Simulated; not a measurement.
# A low-energy model for RbFeF4 (P4/mmm): bands, U and J

Aim: U, U′ and J for the Fe d shell of RbFeF4 (P4/mmm).

Method: non-magnetic LDA, then constrained RPA, plane waves, PAW.

## (1) The starting structure

It takes space group P4/mmm (No. 123, tetragonal). The conventional cell has a = 3.894 Å, b = 3.894 Å, c = 6.378 Å, α = 90.00°, β = 90.00°, γ = 90.00°. Nearest to Rb lie 8 F at 3.05 Å. Fe has 6 F at 1.89 to 1.95 Å nearest. Nearest to F lie 1 Fe at 1.89 Å and 4 Rb at 3.05 Å. Nearest to F lie 2 Fe at 1.95 Å. Farther neighbours and most contacts between anions are not listed.

The cell and positions are those that the Materials Project relaxed with its own functionals (PBE, PBE+U or r2SCAN), kept fixed. At the settings of the band run the largest force is still 1.26 eV/Å. The default PAW set here is soft_2. Its files were made with PBE.

## (2) LDA bands and orbital weights

This step: DFT, LDA, plane waves, PAW.

input.yaml

```yaml
crystal:
  lattice:
    - [0.0, -3.89406478, 0.0]
    - [0.0, 0.0, -3.89406478]
    - [6.37808434, 0.0, 0.0]
  atoms:
    - { symbol: Rb, position: [0.0, 0.0, 0.0] }
    - { symbol: Fe, position: [0.5, 0.5, 0.5] }
    - { symbol: F, position: [0.5, 0.5, 0.79594812] }
    - { symbol: F, position: [0.5, 0.5, 0.20405188] }
    - { symbol: F, position: [0.5, 0.0, 0.5] }
    - { symbol: F, position: [0.0, 0.5, 0.5] }
kpoints:
  mp_grid: { grid: [8, 8, 4] }
  band_path:
    path:
      - [[0.0, 0.0, 0.0], [0.0, 0.5, 0.0], [0.5, 0.5, 0.0], [0.0, 0.0, 0.0], [0.0, 0.0, 0.5], [0.0, 0.5, 0.5], [0.5, 0.5, 0.5], [0.0, 0.0, 0.5]]
      - [[0.0, 0.5, 0.0], [0.0, 0.5, 0.5]]
      - [[0.5, 0.5, 0.0], [0.5, 0.5, 0.5]]
    npoints: 10
hamiltonian:
  xc: lda
scf:
  occupations: { method: gaussian, width: 0.08 }
  n_extra_bands: 19
  max_iter: 150
output:
  eigenvalues: true
  forces: true
  stress: true
  fatbands: true
  write_density: true
  write_potential: true
  elf: true
  volumetric_format: npy
```

Run with:

```
$ dft run input.yaml --threads 4 --pin off --max-ram 9216MiB --backend cpu --events-out ev --progress --plain --runs-dir out
```

Numbers of over 12 decimals in the logs are rounded to 6 here.

Output:

```text
scf.n_extra_bands = 19 over 27 filled bands (N_el = 53.0): the run solves 46 bands
Engine: dft, aarch64-unknown-linux-gnu
Pseudopotentials: kind: paw
Pseudopotential: Rb, paw, valence charge 9, recommended cutoff 420 eV (normal), Rb.paw
Pseudopotential: Fe, paw, valence charge 16, recommended cutoff 420 eV (normal), Fe.paw
Pseudopotential: F, paw, valence charge 7, recommended cutoff 420 eV (normal), F.paw
Functional definition: SPW92
  exchange = slater_x
  correlation = pw_c
Crystal: 6 atoms, lattice volume = 96.716 Å³
Basis set: ecut = 420 eV, 1893 PW (Γ)
Bands: 46, of which v1, the nominal top of the filled ones, is band 27 counted from 1 (26 counted from 0)
Symmetry: 16 space group operations
Space group: P4/mmm (ITA 123), of the structure as read, at distance tolerance 4.6e-5 Å
k-points: 45 of 256
Non-local potential: Rb, projectors of the file, l = 0: 3, l = 1: 2, l = 2: 2
Non-local potential: Fe, projectors of the file, l = 0: 3, l = 1: 2, l = 2: 3, l = 3: 1
Non-local potential: F, projectors of the file, l = 0: 2, l = 1: 2, l = 2: 1
PAW form: soft (Blöchl's): semilocal exchange-correlation on the pseudo side does not see the compensation charge
PAW frozen core: Rb, regenerated for the run's functional, and the local potential with it (the file was generated under x = pbe(κ = 0.804, μ = 0.219515), c = pbe(β = 0.066725))
PAW frozen core: Fe, regenerated for the run's functional, and the local potential with it (the file was generated under x = pbe(κ = 0.804, μ = 0.219515), c = pbe(β = 0.066725))
PAW frozen core: F, regenerated for the run's functional, and the local potential with it (the file was generated under x = pbe(κ = 0.804, μ = 0.219515), c = pbe(β = 0.066725))
PAW one-centre angular grid: Rb, 110 points (default); XC on 64 Gauss nodes
PAW one-centre angular grid: Fe, 590 points (default); XC on 64 Gauss nodes
PAW one-centre angular grid: F, 110 points (default); XC on 64 Gauss nodes
Initial density: superposition of atomic densities (neutral atoms: chi_scale 0, normalization atom), corrected by the library's trained network
Initial wavefunctions: pseudopotential atomic-orbital guess
Functional: x = slater, c = lda
SCF iter   1: F=—  HF=-10767.279507 eV  |F-HF|=—  |Δ(HF+E_count)|=         —  Δρ=2.51e-2  dr2=3.56e-1  ethr=1.77e-3  ⟨swp⟩=5.8  Hψ=9189  notcnv=0  defer=342
preconditioner: auto → LDOS  [metal: Δε(μ)=0.005 eV  Ē_g=19.180 eV  σ=0.080 eV  W_gap=0.03  n_scr=20 (ndim 8)  ℏωp=25.3 eV  f_vac=0.189  D(μ)=12.09/eV (n_scr^D=176)  β→1.0]
SCF iter   2: F=—  HF=-10767.324404 eV  |F-HF|=—  |Δ(HF+E_count)|=   4.49e-2  Δρ=4.83e-2  dr2=5.42e-1  ethr=6.72e-4  ⟨swp⟩=2.1  Hψ=3988  notcnv=0  defer=462  recentre
SCF iter   3: F=—  HF=-10767.218035 eV  |F-HF|=—  |Δ(HF+E_count)|=   1.06e-1  Δρ=2.00e-2  dr2=1.34e-1  ethr=6.72e-4  ⟨swp⟩=2.1  Hψ=2664  notcnv=0  defer=462
SCF iter   4: F=—  HF=-10767.193242 eV  |F-HF|=—  |Δ(HF+E_count)|=   2.48e-2  Δρ=3.65e-3  dr2=1.03e-2  ethr=2.52e-4  ⟨swp⟩=2.0  Hψ=2549  notcnv=0  defer=461
SCF iter   5: F=—  HF=-10767.192150 eV  |F-HF|=—  |Δ(HF+E_count)|=   1.09e-3  Δρ=2.46e-3  dr2=5.69e-3  ethr=1.94e-5  ⟨swp⟩=1.0  Hψ=1677  notcnv=0  defer=461
SCF iter   6: F=—  HF=-10767.191792 eV  |F-HF|=—  |Δ(HF+E_count)|=   3.59e-4  Δρ=2.13e-3  dr2=3.23e-3  ethr=1.07e-5  ⟨swp⟩=1.0  Hψ=1604  notcnv=0  defer=461
SCF iter   7: F=—  HF=-10767.191347 eV  |F-HF|=—  |Δ(HF+E_count)|=   4.44e-4  Δρ=1.07e-3  dr2=7.22e-4  ethr=6.09e-6  ⟨swp⟩=1.8  Hψ=1658  notcnv=0  defer=461
SCF iter   8: F=—  HF=-10767.191260 eV  |F-HF|=—  |Δ(HF+E_count)|=   8.72e-5  Δρ=7.36e-4  dr2=2.44e-4  ethr=1.36e-6  ⟨swp⟩=1.2  Hψ=1613  notcnv=0  defer=461
SCF iter   9: F=—  HF=-10767.191228 eV  |F-HF|=—  |Δ(HF+E_count)|=   3.20e-5  Δρ=3.95e-4  dr2=8.18e-5  ethr=4.60e-7  ⟨swp⟩=1.0  Hψ=1604  notcnv=0  defer=461
SCF iter  10: F=—  HF=-10767.191216 eV  |F-HF|=—  |Δ(HF+E_count)|=   1.24e-5  Δρ=9.00e-5  dr2=5.04e-6  ethr=1.54e-7  ⟨swp⟩=1.7  Hψ=1648  notcnv=0  defer=461
SCF iter  11: F=-10767.191215 eV  HF=-10767.191215 eV  |F-HF|=3.64e-8  |Δ(HF+E_count)|=   8.63e-7  Δρ=1.16e-5  dr2=4.65e-8  ethr=1.89e-10  ⟨swp⟩=15.2  Hψ=17002  notcnv=0
SCF 1 converged in 11 iterations: F = -10767.191215 eV  dr2 = 4.65e-8
  greatest PAW one-centre occupation: 1.000 electrons in one spin orbital (limit 2), on the Fe atom at site 1 (counted from 0), in its partial waves of l = 0
NSCF: frozen V_eff on 93 k-points
SCF converged after 11 iterations
Free energy (F): -10767.191215 eV
Harris-Foulkes:  -10767.191215 eV  (|F-HF|=3.64e-8)
Internal energy: -10767.148072 eV  (E = F + TS)
E sigma→0 (E₀):  -10767.169644 eV
Entropy (-TS):   -0.043143 eV (-7.190 meV/atom)
Fermi energy:    3.669617 eV
--- Per-component energies (eV) ---
  E_band       = -683.119239
  E_kinetic    = 1348.259041
  E_local      = -7336.603033  (includes V_loc(G=0)·N_el)
  E_nonlocal   = 703.396797
  E_hartree    = 2942.093902
  E_xc         = -552.743139
  E_vxc        = -684.711707  (∫ρ·V_xc dr)
  E_paw        = -4573.912979  (= ΣΔE_a)
  E_vpaw       = -597.656226  (= ΣTr[D̂ρ^β])
  E_aug_tail   = 0.009107  (compensation charges beyond the density's cutoff)
  E_ewald      = -3298.773570
  E_core_change = 1.125802  (= ΣΔE_core)
  E_smearing   = -0.043143  (= −TS)
  E_closure    = -0.000000  (closes the sum)
  Σ components = -10767.191215   (vs F -10767.191215, Δ=0.00e0)
--- Forces (eV/Å), atoms counted from 1 ---
  atom   1  Rb     0.00000000    -0.00000000     0.00000000
  atom   2  Fe     0.00000000     0.00000000     0.00000000
  atom   3  F     -1.25579753     0.00000000     0.00000000
  atom   4  F      1.25579753     0.00000000     0.00000000
  atom   5  F      0.00000000     0.00000000     0.00000000
  atom   6  F      0.00000000    -0.00000000     0.00000000
  max |Σ_I F_I| component: 1.42e-29 eV/Å
--- Stress (GPa, compression-positive) ---
      -11.330984       0.000000       0.000000
        0.000000     -12.070149       0.000000
        0.000000       0.000000     -12.070149
  P = ⅓ Tr σ = -11.8238 GPa (-118.238 kbar)
--- Band table (eV; the first three rows and the last of 45) ---
  k-point 0: bands = [... 23 lower, 0.7706, 2.7222, 3.2368, 3.3606, 3.3606, 4.1960, 7.7923, 10.0672, ... 15 higher]
  k-point 1: bands = [... 23 lower, 0.7381, 2.7223, 3.2368, 3.3405, 3.3405, 4.3412, 8.2085, 10.1152, ... 15 higher]
  k-point 2: bands = [... 23 lower, 0.7747, 2.7223, 3.2369, 3.3202, 3.3202, 4.4669, 9.0092, 9.6565, ... 15 higher]
  k-point 44: bands = [... 23 lower, 1.0161, 3.7379, 3.7379, 3.8904, 5.6357, 5.8760, 11.4347, 11.6138, ... 15 higher]
```

Elapsed: 14 s, on 4 threads of Arm Neoverse N1, shared host; peak memory 0.54 GiB; 55 s of CPU time.

Numbers from this step:

* pressure: -11.82 GPa

The electronic bands at the labelled points (eV, zero at the Fermi level):

| point | band 23 | band 24 | band 25 | band 26 | band 27 | band 28 | band 29 | band 30 |
| --- | --- | --- | --- | --- | --- | --- | --- | --- |
| Γ | -2.97 | -2.90 | -0.95 | -0.43 | -0.31 | -0.31 | 0.53 | 4.12 |
| halfway | -3.05 | -2.77 | -0.51 | -0.30 | -0.12 | -0.04 | 1.14 | 5.15 |
| X | -3.05 | -2.58 | -0.30 | -0.14 | 0.06 | 0.09 | 1.79 | 6.58 |
| halfway | -2.76 | -2.61 | -0.14 | 0.02 | 0.08 | 1.11 | 1.82 | 7.25 |
| M | -2.64 | -2.64 | 0.07 | 0.07 | 0.22 | 1.58 | 2.21 | 7.94 |
| halfway | -2.83 | -2.73 | -0.26 | -0.13 | -0.13 | 0.94 | 1.20 | 5.92 |
| Γ | -2.97 | -2.90 | -0.95 | -0.43 | -0.31 | -0.31 | 0.53 | 4.12 |
| halfway | -2.93 | -2.93 | -0.95 | -0.43 | -0.33 | -0.33 | 0.67 | 4.54 |
| Z | -2.89 | -2.89 | -0.95 | -0.43 | -0.35 | -0.35 | 0.80 | 5.34 |
| halfway | -2.93 | -2.88 | -0.51 | -0.37 | -0.19 | 0.00 | 1.40 | 6.10 |
| R | -2.86 | -2.82 | -0.38 | -0.14 | 0.02 | 0.13 | 2.02 | 6.80 |
| halfway | -2.96 | -2.73 | -0.16 | 0.02 | 0.05 | 1.23 | 2.03 | 7.46 |
| A | -2.65 | -2.65 | 0.07 | 0.07 | 0.22 | 1.97 | 2.21 | 7.77 |
| halfway | -3.02 | -2.87 | -0.25 | -0.20 | -0.15 | 0.94 | 1.51 | 6.89 |
| Z | -2.89 | -2.89 | -0.95 | -0.43 | -0.35 | -0.35 | 0.80 | 5.34 |
| jump to X | -3.05 | -2.58 | -0.30 | -0.14 | 0.06 | 0.09 | 1.79 | 6.58 |
| halfway | -2.98 | -2.66 | -0.34 | -0.14 | 0.06 | 0.10 | 1.91 | 6.70 |
| R | -2.86 | -2.82 | -0.38 | -0.14 | 0.02 | 0.13 | 2.02 | 6.80 |
| jump to M | -2.64 | -2.64 | 0.07 | 0.07 | 0.22 | 1.58 | 2.21 | 7.94 |
| halfway | -2.65 | -2.65 | 0.07 | 0.07 | 0.22 | 1.78 | 2.21 | 7.85 |
| A | -2.65 | -2.65 | 0.07 | 0.07 | 0.22 | 1.97 | 2.21 | 7.77 |

Of the projections kept (Fe 3d, F 2p), the largest for each band there; the rest of the weight can lie on other orbitals:

| point | band 23 | band 24 | band 25 | band 26 | band 27 | band 28 | band 29 | band 30 |
| --- | --- | --- | --- | --- | --- | --- | --- | --- |
| Γ | F 2p 0.98 | F 2p 0.99 | Fe 3d 1.00 | Fe 3d 0.94 | Fe 3d 0.79 | Fe 3d 0.79 | Fe 3d 0.75 | - |
| X | F 2p 0.99 | F 2p 0.99 | Fe 3d 0.79 | Fe 3d 0.82 | Fe 3d 0.84 | Fe 3d 0.79 | Fe 3d 0.64 | F 2p 0.07 |
| M | F 2p 0.99 | F 2p 0.99 | Fe 3d 0.80 | Fe 3d 0.80 | Fe 3d 0.80 | Fe 3d 0.65 | Fe 3d 0.63 | F 2p 0.01 |
| Γ | F 2p 0.98 | F 2p 0.99 | Fe 3d 1.00 | Fe 3d 0.94 | Fe 3d 0.79 | Fe 3d 0.79 | Fe 3d 0.75 | - |
| Z | F 2p 0.99 | F 2p 0.99 | Fe 3d 1.00 | Fe 3d 0.94 | Fe 3d 0.80 | Fe 3d 0.80 | Fe 3d 0.68 | F 2p 0.07 |
| R | F 2p 1.00 | F 2p 0.98 | Fe 3d 0.82 | Fe 3d 0.82 | Fe 3d 0.81 | Fe 3d 0.82 | Fe 3d 0.61 | F 2p 0.05 |

Valence density in the ac plane at fractional y = 0.500, with atoms of Fe and F within 0.2 Å of it. It is the smooth field of the valence electrons, not physical close to the nuclei.

Ten steps, logarithmic in the rise over the least value, from '_' (0 e/Å³) to '@' (31 e/Å³), each cell a mean:
```
____________________________
__________..::::::..________
________..--++++==::..______
________::++####**==..______
________::++######==..______
________::==++**++--..______
________..::--==--::..______
....____....::::::..____....
==--::....--==++==::....::--
##**--::::++%%%%##==::::==**
%%**==::--**@@@@%%++::::++##
##**==::::**%%@@%%++::::==**
++==::..::==****++--....--==
::....__..::::--::....__..::
________..::::--::..________
________..--++++==::..______
________::++####**==..______
________::++######==..______
________..==++**++--..______
________..::------..________
____________......__________
____________________________
```
Columns run along a (3.9 Å), rows up along c (6.4 Å). Atoms in or near the plane, at fractional coordinates: Fe at (0.50, 0.50), F at (0.50, 0.80), F at (0.50, 0.20), F at (0.00, 0.50).

ELF in the ac plane at fractional y = 0.500, with atoms of Fe and F within 0.2 Å of it. It is the smooth field of the valence electrons, not physical close to the nuclei.

Values, 22 rows by 14 columns, each cell a mean:
```
0.00 0.00 0.01 0.03 0.08 0.16 0.21 0.23 0.20 0.13 0.06 0.02 0.01 0.00
0.00 0.01 0.03 0.13 0.34 0.54 0.63 0.65 0.62 0.49 0.28 0.08 0.01 0.01
0.01 0.01 0.08 0.34 0.64 0.78 0.79 0.77 0.80 0.76 0.57 0.25 0.04 0.01
0.01 0.02 0.14 0.46 0.74 0.82 0.71 0.60 0.75 0.81 0.68 0.36 0.07 0.01
0.01 0.01 0.11 0.41 0.72 0.80 0.65 0.50 0.70 0.80 0.65 0.31 0.05 0.01
0.03 0.02 0.05 0.23 0.56 0.76 0.75 0.70 0.76 0.72 0.47 0.15 0.03 0.02
0.22 0.13 0.05 0.08 0.26 0.51 0.64 0.68 0.62 0.43 0.19 0.06 0.06 0.16
0.62 0.50 0.22 0.07 0.09 0.15 0.19 0.20 0.18 0.13 0.08 0.10 0.31 0.54
0.80 0.76 0.51 0.17 0.11 0.23 0.28 0.27 0.28 0.19 0.09 0.25 0.62 0.78
0.71 0.76 0.70 0.28 0.14 0.43 0.65 0.70 0.62 0.31 0.11 0.42 0.77 0.75
0.48 0.66 0.73 0.34 0.12 0.45 0.77 0.86 0.72 0.31 0.11 0.49 0.76 0.62
0.65 0.74 0.72 0.30 0.14 0.44 0.70 0.77 0.66 0.32 0.11 0.44 0.77 0.72
0.81 0.79 0.60 0.21 0.13 0.31 0.41 0.42 0.41 0.24 0.10 0.32 0.71 0.80
0.70 0.59 0.30 0.09 0.09 0.14 0.15 0.15 0.15 0.12 0.08 0.13 0.41 0.63
0.35 0.23 0.08 0.06 0.17 0.36 0.49 0.54 0.46 0.30 0.13 0.05 0.12 0.27
0.06 0.04 0.04 0.17 0.47 0.71 0.75 0.74 0.75 0.66 0.38 0.11 0.03 0.04
0.01 0.01 0.09 0.37 0.69 0.79 0.67 0.55 0.72 0.79 0.61 0.27 0.04 0.01
0.01 0.02 0.14 0.47 0.74 0.81 0.67 0.53 0.72 0.81 0.68 0.36 0.07 0.01
0.01 0.01 0.10 0.39 0.68 0.81 0.78 0.75 0.80 0.78 0.61 0.29 0.05 0.01
0.00 0.01 0.04 0.20 0.47 0.67 0.73 0.74 0.73 0.62 0.40 0.14 0.02 0.01
0.00 0.00 0.01 0.04 0.13 0.25 0.32 0.35 0.31 0.21 0.10 0.03 0.01 0.00
0.00 0.00 0.01 0.01 0.02 0.04 0.04 0.05 0.04 0.03 0.02 0.01 0.01 0.00
```
Columns run along a (3.9 Å), rows up along c (6.4 Å). Atoms in or near the plane, at fractional coordinates: Fe at (0.50, 0.50), F at (0.50, 0.80), F at (0.50, 0.20), F at (0.00, 0.50).

(Continued in part 2 of 2.)

[Paths, hosts, dates, memory and timing lines, banners, echoed tables and standing remarks are left out of the program output.]

[Logs are printed without paths, hosts, clocks, repeated set-up lines and the standing remarks that a program may print on its own settings, such as how far it seeks lower states.]

[Runs of the session that timed out or met a known fault of the program may be left out.]

[Hosts, paths, dates, database ids (printed as entryN), source tags and the programs' standing remarks are cut or masked in the printed files.]
